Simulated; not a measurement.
**RbSbS3 (model cell, started as cubic perovskite with Sb in the octahedra): phonon inputs changed**

Aim: a phonon run on RbSbS3 (model cell, started as cubic perovskite with Sb in the octahedra) at the usual settings, then tests of other inputs against it.

Main program and level: unnamed code; DFT PBEsol, scalar-relativistic, plane waves, PAW; PAW set soft_1.

Most raw output is cut from this account.

The structure was built from a prototype and need not be the compound's stable phase.

## 1. Starting point

The structure is cubic, space group Pm-3m (No. 221). The conventional cell has a = 5.071 Å, b = 5.071 Å, c = 5.071 Å, α = 90.00°, β = 90.00°, γ = 90.00°. Nearest to Rb lie 12 S at 3.59 Å. Nearest to Sb lie 6 S at 2.54 Å. Nearest to S lie 2 Sb at 2.54 Å and 4 Rb at 3.59 Å. Farther neighbours and most contacts between anions are not listed.

## 2. Zone-centre response

The cell comes from relaxations at this level that are not shown. The zone centre comes first: it holds the modes that light can see, as far as symmetry allows. No field response is asked, since the mesh shows no gap.

File input.yaml:

```yaml
crystal:
  lattice:
    - [5.0714313962, 0.0, 0.0]
    - [0.0, 5.0714313962, 0.0]
    - [0.0, 0.0, 5.0714313962]
  atoms:
    - { symbol: Rb, position: [0.0, 0.0, 0.0] }
    - { symbol: Sb, position: [0.5, 0.5, 0.5] }
    - { symbol: S, position: [0.5, 0.5, 0.0] }
    - { symbol: S, position: [0.5, 0.0, 0.5] }
    - { symbol: S, position: [0.0, 0.5, 0.5] }
kpoints:
  mp_grid: { grid: [8, 8, 8] }
hamiltonian:
  xc: pbesol
  pseudopotentials: { kind: paw, paw: { folder: soft_1 }, xc_functional: pbe }
scf:
  occupations: { method: methfessel_paxton, width: 0.2 }
output:
  eigenvalues: true
phonons:
  method: dfpt
```

Command:

```bash
dft run input.yaml --threads 8 --pin off --max-ram 16384MiB --backend cpu --events-out ev --progress --plain --runs-dir out
```

It took 23 s on 8 threads of Arm Neoverse V2, shared host; peak memory 1.6 GiB; 2.8 min of CPU time.

This step gave:

```
volume per atom                                         : 26.09 Å³
gap on the k-mesh                                       : 0 eV
sum-rule residual before enforcement                    : 1.67e-5 eV/Å²
point group                                             : m-3m
highest optical mode at the zone centre (no LO-TO term) : 199.7 cm⁻¹
lowest optical zone-centre mode                         : -79.32 cm⁻¹
```

Patterns of degenerate modes are one choice out of their space. The modes at Γ (shares of kinetic energy by element, %) (negative means imaginary):

```
mode  frequency (cm⁻¹)  symmetry  Rb %  Sb %  S %
   1             -79.3       T1u     3    42   55
   2             -79.3       T1u     3    42   55
   3             -79.3       T1u     3    42   55
   4              -4.8       T2u     0     0  100
   5              -4.8       T2u     0     0  100
   6              -4.8       T2u     0     0  100
   7               0.0  acoustic    28    40   32
   8               0.0  acoustic    28    40   32
   9               0.0  acoustic    28    40   32
  10              75.5       T1u    69     7   24
  11              75.5       T1u    69     7   24
  12              75.5       T1u    69     7   24
  13             199.7       T1u     0    11   89
  14             199.7       T1u     0    11   89
  15             199.7       T1u     0    11   89
```

Displacements in mode 1 (-79.3 cm⁻¹), the largest set to 1:
```
Rb1  0.00 -0.20 -0.21
Sb2  0.00  0.62  0.64
S3   0.00 -0.97  0.14
S4   0.00  0.13 -1.00
S5   0.00 -0.97 -1.00
```

Displacements in mode 15 (199.7 cm⁻¹), the largest set to 1:
```
Rb1  0.00  0.00  0.00
Sb2  0.00 -0.18  0.06
S3   0.00 -0.16 -0.31
S4   0.00  1.00  0.05
S5   0.00 -0.16  0.05
```

Before it was imposed, the acoustic sum rule was missed by 1.7e-5 eV/Å². Small misses are needed for a sound result but don't prove that mesh and cutoff are converged. The lowest optical mode is imaginary, 79.3i cm⁻¹, so the energy falls along it.

## 3. Phonons on a q mesh

Stability and thermal properties need the whole zone. Linear response on a 2×2×2 q mesh gives force constants as far as a supercell of that size would.

Changes to input.yaml since step 2:

```diff
@@ -22 +22,8 @@
   method: dfpt
+  qmesh: [2, 2, 2]
+  temperatures: { t_max: 1000, t_step: 50 }
+  qpath:
+    path:
+      - [[0.0, 0.0, 0.0], [0.0, 0.5, 0.0], [0.5, 0.5, 0.0], [0.0, 0.0, 0.0], [0.5, 0.5, 0.5], [0.0, 0.5, 0.0]]
+      - [[0.5, 0.5, 0.5], [0.5, 0.5, 0.0]]
+    npoints: 10
```

It took 96 s on 8 threads; peak memory 1.4 GiB.

Numbers from this step:

- sum-rule residual before enforcement: 1.62e-5 eV/Å²
- lowest frequency on the path: -125.8 cm⁻¹
- highest frequency on the path or at a solved wavevector: 270.0 cm⁻¹
- lowest mode on the q mesh (acoustic modes at Γ apart): -125.8 cm⁻¹

Frequencies (cm⁻¹) solved at each irreducible wavevector; negative means imaginary. Frequencies by wavevector, by row:

```
q in reciprocal lattice units  star  mode 1  mode 2  mode 3  mode 4  mode 13  mode 14  mode 15
                        0 0 0     1   -79.3   -79.3   -79.3    -4.8    199.7    199.7    199.7
                     0 0 -0.5     3  -125.8    -112   -74.2   -74.2    212.1    212.1    243.2
                  0 -0.5 -0.5     3  -120.3  -120.3   -73.8   -73.8    218.5    224.3    245.3
               -0.5 -0.5 -0.5     1   -71.6   -71.6   -71.6   -62.2    219.5    219.5      270
```

Symmetry leaves 4 wavevectors to solve. The lowest mode among them, the acoustic zeros apart, lies at q = (0, 0, -0.5) and is imaginary, 125.8i cm⁻¹, so the energy falls along it.

## 4. Test: a path without a q mesh

The change under test: a path without a q mesh. Against the base run the input also has a cap on SCF iterations.

This step: DFT PBEsol, scalar-relativistic, plane waves, PAW.

input.yaml, the sections that differ from step 3:

```yaml
scf:
  occupations: { method: methfessel_paxton, width: 0.2 }
  max_iter: 100
phonons:
  method: dfpt
  qpath: { path: [[0, 0, 0], [0.5, 0, 0]], npoints: 10 }
# crystal, kpoints, hamiltonian, output: as in step 3
```

It took 0.02 s on 8 threads; peak memory 0.031 GiB.

The program refused the input before any cycle.

The program's message: “Error: invalid value for `phonons.qpath`: set with method: dfpt but no qmesh — the dispersion is interpolated from the force constants that qmesh's solves give; without qmesh the run has at most the z …”

The fault put into the input: a path without a q mesh.

## 5. Test: response accuracy high

The change under test: response accuracy high. The key sets when the response loops end.

This step: DFT PBEsol, scalar-relativistic, plane waves, PAW; PAW set soft_1.

input.yaml, the sections that differ from step 4:

```yaml
scf:
  occupations: { method: methfessel_paxton, width: 0.2 }
phonons:
  method: dfpt
  qmesh: [2, 2, 2]
  temperatures: { t_max: 1000, t_step: 50 }
  qpath:
    path:
      - [[0.0, 0.0, 0.0], [0.0, 0.5, 0.0], [0.5, 0.5, 0.0], [0.0, 0.0, 0.0], [0.5, 0.5, 0.5], [0.0, 0.5, 0.0]]
      - [[0.5, 0.5, 0.5], [0.5, 0.5, 0.0]]
    npoints: 10
  response_accuracy: high
# crystal, kpoints, hamiltonian, output: as in step 4
```

Elapsed: 2 min, on 8 threads; peak memory 1.4 GiB; 15 min of CPU time.

This step gave:

```yaml
sum_rule_residual_before_enforcement: 1.47e-5 eV/Å²
```

Frequencies (cm⁻¹) solved at each irreducible wavevector; negative means imaginary. Frequencies by wavevector, by row:

(Unchanged from step 3.)

Patterns of degenerate modes are one choice out of their space. The modes at Γ (shares of kinetic energy by element, %) (negative means imaginary):

(Unchanged from step 2.)

With response accuracy high the modes on the same q mesh, paired by rank, move by less than 0.1 cm⁻¹.

## 6. Outcome

```
highest optical mode at the zone centre (no LO-TO term), base                   : 200 cm⁻¹
lowest optical zone-centre mode, base                                           : -79.3 cm⁻¹
highest optical mode at the zone centre (no LO-TO term), response accuracy high : 200 cm⁻¹
lowest optical zone-centre mode, response accuracy high                         : -79.3 cm⁻¹
```

**Reading.** With a path without a q mesh the run was refused at the start: a path without a q mesh. With response accuracy high the modes on the same q mesh, paired by rank, move by less than 0.1 cm⁻¹. The base run itself has imaginary modes: it ran to its end, but the structure is not a minimum. With no gap, or one that is small against the smearing, the frequencies hang on the k mesh and the smearing, most of all near Kohn anomalies. Spin-orbit coupling is left out, which can matter for the heavy elements here. The PAW files were made for PBE and serve the other functionals too. A phonon run warned that its eigensolver left some bands unconverged in a pass. The starting cell was built on a prototype and not taken from a measurement, so the phase need not exist. These are harmonic frequencies at zero temperature: anharmonic shifts, linewidths and thermal expansion are left out.

[Logs are printed without paths, hosts, clocks, repeated set-up lines and the standing remarks that a program may print on its own settings, such as how far it seeks lower states.]

[Hosts, paths, dates, database ids (printed as entryN), source tags and the programs' standing remarks are cut or masked in the printed files.]
